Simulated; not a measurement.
## Simulated STM of Cr monolayer on W(100), started ferromagnetic: cost of one run

Plane-wave DFT, PBE, built-in PAW; Tersoff-Hamann images. The cell holds 12 atoms.

The input, input.yaml:

```yaml
crystal:
  lattice:
    - [4.4689148571, 0.0, 0.0]
    - [0.0, 4.4689148571, 0.0]
    - [0.0, 0.0, 24.7654074074]
  atoms:
    - { symbol: W, position: [0.0, 0.5, 0.3432206812] }
    - { symbol: W, position: [0.5, 0.0, 0.3432206812] }
    - { symbol: W, position: [0.0, 0.0, 0.407019349] }
[... 3 atom lines left out ...]
    - { symbol: W, position: [0.0, 0.0, 0.5359407209] }
    - { symbol: W, position: [0.5, 0.5, 0.5359407209] }
    - { symbol: W, position: [0.0, 0.5, 0.6012544216] }
    - { symbol: W, position: [0.5, 0.0, 0.6012544216] }
    - { symbol: Cr, position: [0.0, 0.0, 0.6557123783], spin: 3.0 }
    - { symbol: Cr, position: [0.5, 0.5, 0.6557123783], spin: 3.0 }
magnetization:
  spin_polarized: true
kpoints:
  mp_grid: { grid: [14, 14, 1] }
hamiltonian:
  xc: pbe
scf:
  occupations: { method: fermi_dirac, width: 0.05 }
  convergence: { dr2_threshold: 1.0e-09 }
  n_extra_bands: 25
  algorithm: density_mixing
efield:
  axis: 3
  dipole_correction: true
  ramp_position: 0.97
  ramp_width: 0.06
output:
  band_densities: [{ e_range: [-1.0, 0] }, { e_range: [0, 1.0] }]
  write_potential: true
  write_density: true
  volumetric_format: npy
```

On the command line:

```bash
$ dft run input.yaml --threads 4 --pin off --max-ram 6144MiB --backend cpu --events-out ev --progress --plain --runs-dir out
```

The cutoff in use is 420 eV. For reference, a run of the same kind (12 atoms, 6 k-points, 109 bands, 9,771 plane waves and two spins; 17 SCF cycles) took 24 s and 1.7 GiB on the same hardware.

**Question.** How long does this run take on 4 threads of AMD EPYC 7B13 (Zen 3), shared host, and how much memory does it need?

A cutoff of 420 eV is a sphere of radius 10.5 Å⁻¹, so a cell of 495 Å³ holds about V·G³/6π² = 9,666 plane waves. Symmetry cuts the 14×14×1 mesh from 196 to 36 points. The run has 36 k-points, 109 bands, 9,771 plane waves and two spins. Taking the work of a cycle as k-points × spins × bands × plane waves, that is 6 times the reference, or 2.4 min at the reference's 17 cycles. The run needed 18 SCF cycles, which makes it about 2.6 min. One copy of the wavefunctions takes 1.1 GiB at 16 bytes a coefficient, against 0.19 GiB in the reference; grids, projectors and work arrays come on top. Measured: about 2.9 min, with a peak of 4.1 GiB. The estimate holds within 25 %.

[Logs are printed without paths, hosts, clocks, repeated set-up lines and the standing remarks that a program may print on its own settings, such as how far it seeks lower states.]

[Hosts, paths, dates, database ids (printed as entryN), source tags and the programs' standing remarks are cut or masked in the printed files.]
